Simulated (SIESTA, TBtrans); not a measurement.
# 1,4-benzenediamine between adatoms on two Au(111) faces, 3 x 3 cell: electron transport, part 3 of 3

Which level of theory is enough for the transmission of 1,4-benzenediamine between adatoms on two Au(111) faces, 3 x 3 cell? The current runs along the third cell vector; the first and last atoms are layers of the leads.

SIESTA 5.4.2 and TBtrans 5.4.2; PBE, numerical atomic orbitals (DZP), PseudoDojo norm-conserving files converted to PSML; other levels are named step by step (the session's first sound run).

So far, conductance (G₀): step 4 (transmission at zero bias, case PBE, DZP) 0.0393. Also open channels of the lead: step 4 7.68.

### Step 5. Self-consistent junction, 0 V, case basis SZP

This step: PBE, numerical atomic orbitals (SZP), PseudoDojo norm-conserving files converted to PSML; periodic run of the junction (SIESTA 5.4.2).

Changed here: basis SZP. A smaller basis is cheaper as a rule and a larger one more complete; the conductance shows what that is worth. The electrode was run again at this level first.

File DEV.fdf:

```
SystemLabel DEV
NumberOfAtoms 90
NumberOfSpecies 4
%block ChemicalSpeciesLabel
  1 79 Au
  2 1 H
  3 7 N
  4 6 C
%endblock ChemicalSpeciesLabel
LatticeConstant 1.0 Ang
%block LatticeVectors
  8.845906 0.000000 0.000000
  4.422953 7.660779 0.000000
  0.000000 0.000000 29.980745
%endblock LatticeVectors
AtomicCoordinatesFormat Ang
%block AtomicCoordinatesAndAtomicSpecies
  0.000000 0.000000 1.203775 1
  1.474318 2.553593 1.203775 1
  2.948635 5.107186 1.203775 1
  2.948635 0.000000 1.203775 1
  4.422953 2.553593 1.203775 1
  5.897271 5.107186 1.203775 1
  5.897271 0.000000 1.203775 1
  7.371588 2.553593 1.203775 1
  8.845906 5.107186 1.203775 1
  1.474318 0.851198 3.611326 1
  2.948635 3.404791 3.611326 1
  4.422953 5.958384 3.611326 1
  4.422953 0.851198 3.611326 1
  5.897271 3.404791 3.611326 1
  7.371588 5.958384 3.611326 1
  7.371588 0.851198 3.611326 1
  8.845906 3.404791 3.611326 1
  10.320223 5.958384 3.611326 1
  2.948635 1.702395 6.018877 1
  4.422953 4.255988 6.018877 1
  5.897271 6.809581 6.018877 1
  5.897271 1.702395 6.018877 1
  7.371588 4.255988 6.018877 1
  8.845906 6.809581 6.018877 1
  8.845906 1.702395 6.018877 1
  10.320223 4.255988 6.018877 1
  11.794541 6.809581 6.018877 1
  4.422953 2.553593 8.185672 1
  4.422742 0.867931 9.670022 2
  5.882901 1.710974 9.670022 2
  4.906609 1.715896 9.947603 3
  4.704423 2.066084 11.287119 4
  6.501573 3.250936 11.436275 2
  2.779758 1.102086 11.436277 2
  5.590570 2.928947 11.932631 4
  3.514095 1.730063 11.932632 4
  5.331808 3.377124 13.233012 4
  3.255334 2.178239 13.233013 4
  6.066143 4.005102 13.729366 2
  2.344331 1.856252 13.729368 2
  4.141481 3.041103 13.878525 4
  3.939296 3.391290 15.218042 3
  4.423162 4.239255 15.495622 2
  2.963004 3.396211 15.495622 2
  4.422953 2.553593 16.979972 1
  1.474318 0.851198 19.146768 1
  2.948635 3.404791 19.146768 1
  4.422953 5.958384 19.146768 1
  4.422953 0.851198 19.146768 1
  5.897271 3.404791 19.146768 1
  7.371588 5.958384 19.146768 1
  7.371588 0.851198 19.146768 1
  8.845906 3.404791 19.146768 1
  10.320223 5.958384 19.146768 1
  2.948635 1.702395 21.554318 1
  4.422953 4.255988 21.554318 1
  5.897271 6.809581 21.554318 1
  5.897271 1.702395 21.554318 1
  7.371588 4.255988 21.554318 1
  8.845906 6.809581 21.554318 1
  8.845906 1.702395 21.554318 1
  10.320223 4.255988 21.554318 1
  11.794541 6.809581 21.554318 1
  0.000000 0.000000 23.961869 1
  1.474318 2.553593 23.961869 1
  2.948635 5.107186 23.961869 1
  2.948635 0.000000 23.961869 1
  4.422953 2.553593 23.961869 1
  5.897271 5.107186 23.961869 1
  5.897271 0.000000 23.961869 1
  7.371588 2.553593 23.961869 1
  8.845906 5.107186 23.961869 1
  1.474318 0.851198 26.369419 1
  2.948635 3.404791 26.369419 1
  4.422953 5.958384 26.369419 1
  4.422953 0.851198 26.369419 1
  5.897271 3.404791 26.369419 1
  7.371588 5.958384 26.369419 1
  7.371588 0.851198 26.369419 1
  8.845906 3.404791 26.369419 1
  10.320223 5.958384 26.369419 1
  2.948635 1.702395 28.776970 1
  4.422953 4.255988 28.776970 1
  5.897271 6.809581 28.776970 1
  5.897271 1.702395 28.776970 1
  7.371588 4.255988 28.776970 1
  8.845906 6.809581 28.776970 1
  8.845906 1.702395 28.776970 1
  10.320223 4.255988 28.776970 1
  11.794541 6.809581 28.776970 1
%endblock AtomicCoordinatesAndAtomicSpecies
XC.Functional GGA
XC.Authors PBE
PAO.BasisSize SZP
PAO.EnergyShift 0.01 Ry
PAO.SplitNorm 0.15
Mesh.Cutoff 300 Ry
ElectronicTemperature 300 K
Spin non-polarized
MaxSCFIterations 200
SCF.MustConverge true
SCF.DM.Tolerance 0.0001
SCF.H.Tolerance 0.001 eV
SCF.Mixer.Method Pulay
SCF.Mixer.Weight 0.05
SCF.Mixer.History 10
WriteMullikenPop 1
%block kgrid.MonkhorstPack
  4 0 0 0.0
  0 4 0 0.0
  0 0 2 0.0
%endblock kgrid.MonkhorstPack
%block TS.Elecs
  Left
  Right
%endblock TS.Elecs
%block TS.Elec.Left
  HS ELEC.TSHS
  chemical-potential Left
  semi-inf-direction -A3
  electrode-position 1
  bulk false
  Eta 0.0001 eV
  Out-of-core true
  tbt.Out-of-core false
%endblock TS.Elec.Left
%block TS.Elec.Right
  HS ELEC.TSHS
  chemical-potential Right
  semi-inf-direction +A3
  electrode-position end -1
  bulk false
  Eta 0.0001 eV
  Out-of-core true
  tbt.Out-of-core false
%endblock TS.Elec.Right
%block TS.ChemPots
  Left
  Right
%endblock TS.ChemPots
%block TS.ChemPot.Left
  mu V/2
  contour.eq
    begin
      C-Left
      T-Left
    end
%endblock TS.ChemPot.Left
%block TS.Contour.C-Left
  part circle
  from -130.0 eV + V/2 to -10 kT + V/2
  points 40
  method g-legendre
%endblock TS.Contour.C-Left
%block TS.Contour.T-Left
  part tail
  from prev to inf
  points 10
  method g-fermi
%endblock TS.Contour.T-Left
%block TS.ChemPot.Right
  mu -V/2
  contour.eq
    begin
      C-Right
      T-Right
    end
%endblock TS.ChemPot.Right
%block TS.Contour.C-Right
  part circle
  from -130.0 eV - V/2 to -10 kT - V/2
  points 40
  method g-legendre
%endblock TS.Contour.C-Right
%block TS.Contour.T-Right
  part tail
  from prev to inf
  points 10
  method g-fermi
%endblock TS.Contour.T-Right
TS.Elecs.Neglect.Principal true
TS.Contours.Eq.Pole 2.5 eV
%block TS.Contours.nEq
  neq
%endblock TS.Contours.nEq
%block TS.Contour.nEq.neq
  part line
  from -|V|/2 - 5 kT to |V|/2 + 5 kT
  delta 0.02 eV
  method mid-rule
%endblock TS.Contour.nEq.neq
SaveElectrostaticPotential true
DM.UseSaveDM true
SolutionMethod diagon
TS.HS.Save true
```

On the command line:

```console
OMP_NUM_THREADS=1 mpirun -n 4 siesta DEV.fdf > szp.scf0.out
```

Log:

```text
[...]
initatomlists: Number of atoms, orbitals, and projectors:     90  1066  1954
siesta: k-grid: Number of k-points = 23
Attempting to read DM from file... Failed...
InitMesh: MESH = 80 x 80 x 320 = 2048000
[...]
iscf     Eharris(eV)        E_KS(eV)     FreeEng(eV)     dDmax    Ef(eV) dHmax(eV)
[...]
scf:   20  -299941.833766  -299941.833761  -299941.885771  0.000039 -2.037491  0.002404
   scf:   21  -299941.833772  -299941.833767  -299941.885778  0.000059 -2.037714  0.001679
   scf:   22  -299941.833772  -299941.833770  -299941.885781  0.000062 -2.038007  0.001155
   scf:   23  -299941.833774  -299941.833772  -299941.885783  0.000039 -2.038116  0.000794
[...]
SCF Convergence by DM+H criterion
max |DM_out - DM_in|         :     0.0000387540
max |H_out - H_in|      (eV) :     0.0007938539
SCF cycle converged after 23 iterations
siesta:         Total = -299941.833772
siesta:         Fermi =      -2.038116
dhscf: Vacuum level (max, mean) =    1.408975    0.908838 eV
Job completed
```

Elapsed: 18 min, on 4 MPI ranks of Arm Neoverse V1, shared host; peak memory 1.4 GiB.

Numbers from this step:

| Property | Result |
| --- | --- |
| free energy | -299941.8858 eV |
| Fermi energy | -2.038 eV |
| orbitals | 1066 |

The largest force on an atom between the electrode layers is 4.3 eV/Å, so this geometry lies far from its minimum at this level.

### Step 6. Transmission at zero bias, case basis SZP

This step: PBE, numerical atomic orbitals (SZP), PseudoDojo norm-conserving files converted to PSML; Hamiltonian of the periodic cell between leads' self-energies (TBtrans 5.4.2).

File TBT.fdf:

```
TS.Voltage 0 eV
TBT.HS DEV.TSHS
%block TBT.k
  4 0 0 0.0
  0 4 0 0.0
  0 0 1 0.0
%endblock TBT.k
%block TBT.Contour.line
  from -1.02 eV to 1.02 eV
  delta 0.04 eV
  method mid-rule
%endblock TBT.Contour.line
TBT.T.Bulk true
TBT.DOS.Gf true
TBT.T.Eig 3
TBT.Elecs.Eta 0.0001 eV
%include DEV.fdf
```

On the command line:

```console
OMP_NUM_THREADS=1 mpirun -n 4 tbtrans TBT.fdf > szp.tbt0.out
```

Log:

```text
[set-up: chosen lines alone; mixer, timer, moment and ruler lines and repeats of a warning are left out throughout]
                           *  WELCOME TO TBtrans  *
reinit: Reading from file TBT.fdf
reinit: System Label: DEV
tbt: Number of transport k-points = 10
tbt: Electronic temperature (reference)             =  300.0000 K
tbt: No applied bias
tbt:           >> Electrodes <<
tbt: >> Left
tbt:   Chemical shift                               =    0.000000 eV
tbt:   Electronic temperature                       =  300.000000 K
[...]
tbt:   Electronic temperature                       =  300.000000 K
tbt:   Electrode self-energy imaginary Eta          =  0.1000E-03 eV
ts:              >> TBtrans contour <<
 Left principal cell is perfect!
 Right principal cell is perfect!
Region (36): [A]-device
  [ 28 -- 63 ]
  [ 1 -- 27 ]
  [ 28 -- 36 ]
  [ 64 -- 90 ]
  [ 46 -- 63 ]
Region (3): [TRI] device region
tbt: [memory] sum of electrode and sparse: 28.404 MB
tbt: Estimated file size of DEV.TBT.nc: 2.097 MB
[...]
Currents (ensure entire Fermi function window):
Left -> Right, V [V] / I [A]:  0.00000     V /  0.00000     A
Left -> Right, V [V] / P [W]:  0.00000     V /  0.00000     W
```

Elapsed: 11 min, on 4 MPI ranks; peak memory 0.4 GiB.

Numbers from this step:

```
transmission at the Fermi level : 0.05388
conductance                     : 0.05516 G₀
thermopower                     : -21.10 μV/K
```

One spin. The transmission by energy, zero at the Fermi level:

```csv
energy (eV),transmission
-1.000,0.0245
-0.920,0.0244
-0.800,0.0252
-0.720,0.0263
-0.600,0.0322
-0.520,0.0406
-0.440,0.0478
-0.320,0.0384
-0.240,0.0372
-0.160,0.0401
-0.040,0.0492
0.000,0.0539
0.040,0.0600
0.160,0.129
0.200,0.153
0.240,0.118
0.320,0.102
0.440,0.0659
0.520,0.0844
0.600,0.115
0.720,0.204
0.800,0.323
0.920,0.866
0.960,0.908
1.000,0.718
```

The conductance is 0.0552 G0, 40 % over that of the case PBE, DZP. At the Fermi level one eigenchannel carries it, with T = 0.054 (means over the transverse mesh). The thermopower is negative, since T(E) rises through the Fermi level.

### Step 7. The ladder of levels

This step: transmission of one junction over levels of basis, functional and code, with cost (SIESTA post-processed).

The levels are set side by side. They share one geometry, unless a row names other leads, so they differ by the settings that each row names.

Times from shared hosts. Ladder, by row:

```csv
level,program,"T at E_F, sum over listed spins",conductance (G0),r.m.s. of T(E) from the first row,"core-minutes, all zero-bias steps"
"PBE, DZP",TBtrans,0.03896,0.03933,0,329.6
basis SZP,TBtrans,0.05388,0.05516,0.2235,119.2
```

1e-10 stands for smaller values and for energies where a level's lead has no channel. Table of transmission by energy, zero at the Fermi level:

```csv
energy (eV),"PBE, DZP",basis SZP
-1.000,0.0456,0.0245
-0.920,0.0423,0.0244
-0.880,0.0409,0.0246
-0.800,0.0390,0.0252
-0.720,0.0379,0.0263
-0.640,0.0372,0.0292
-0.600,0.0396,0.0322
-0.520,0.0476,0.0406
-0.440,0.0617,0.0478
-0.400,0.0636,0.0465
-0.360,0.0556,0.0423
-0.320,0.0439,0.0384
-0.240,0.0365,0.0372
-0.160,0.0361,0.0401
-0.120,0.0364,0.0424
-0.040,0.0378,0.0492
0.000,0.0390,0.0539
0.040,0.0406,0.0600
0.120,0.0459,0.0813
0.160,0.0508,0.129
0.240,0.114,0.118
0.320,0.0490,0.102
0.360,0.0270,0.0850
0.440,0.0229,0.0659
0.520,0.0243,0.0844
0.600,0.0264,0.115
0.640,0.0276,0.137
0.720,0.0307,0.204
0.800,0.0347,0.323
0.880,0.0397,0.578
0.920,0.0427,0.866
1.000,0.0503,0.718
```

### Step 8. Summary of results

| Item | Value |
| --- | --- |
| conductance, PBE, DZP | 0.0393 G₀ |
| conductance, basis SZP | 0.0552 G₀ |

What this shows: The conductance is 0.0393 G0 by PBE, DZP and spans 0.0393 (PBE, DZP) to 0.0552 G0 (basis SZP) over the 2 levels of the ladder counted here; side tests aren't counted. So the choice matters moderately. Among rungs that give a conductance the cost spans 119 to 330 core-minutes on shared hosts, where costs within about 30 % count as alike and the number of cycles enters too; no other level comes within 10 % of the conductance by PBE, DZP. The geometry stands as built, unrelaxed; at zero bias the first case bears forces up to 3.6 eV/Å on atoms away from the electrode layers. Semilocal functionals misplace molecular levels, as a rule towards the Fermi level. The lower face lies in the electrode layer itself, so the junction's own Hamiltonian is kept there and the leads enter by their self-energies alone. The transverse mesh and the energy step were not refined, so the conductance is not shown to be converged. Spin-orbit coupling is left out. Of the session's 7 records, 1 is not shown: repeated electrode runs and relaxations, cycles of the same form as earlier ones, some side tests of settings, or summaries that rest on unsound runs.

[Logs are printed without paths, hosts, clocks, repeated set-up lines and the standing remarks that a program may print on its own settings, such as how far it seeks lower states.]

[Hosts, paths, dates, database ids (printed as entryN), source tags and the programs' standing remarks are cut or masked in the printed files.]

[The hand estimate by Mott's formula is printed only where it lies within 25 % of the full integral.]
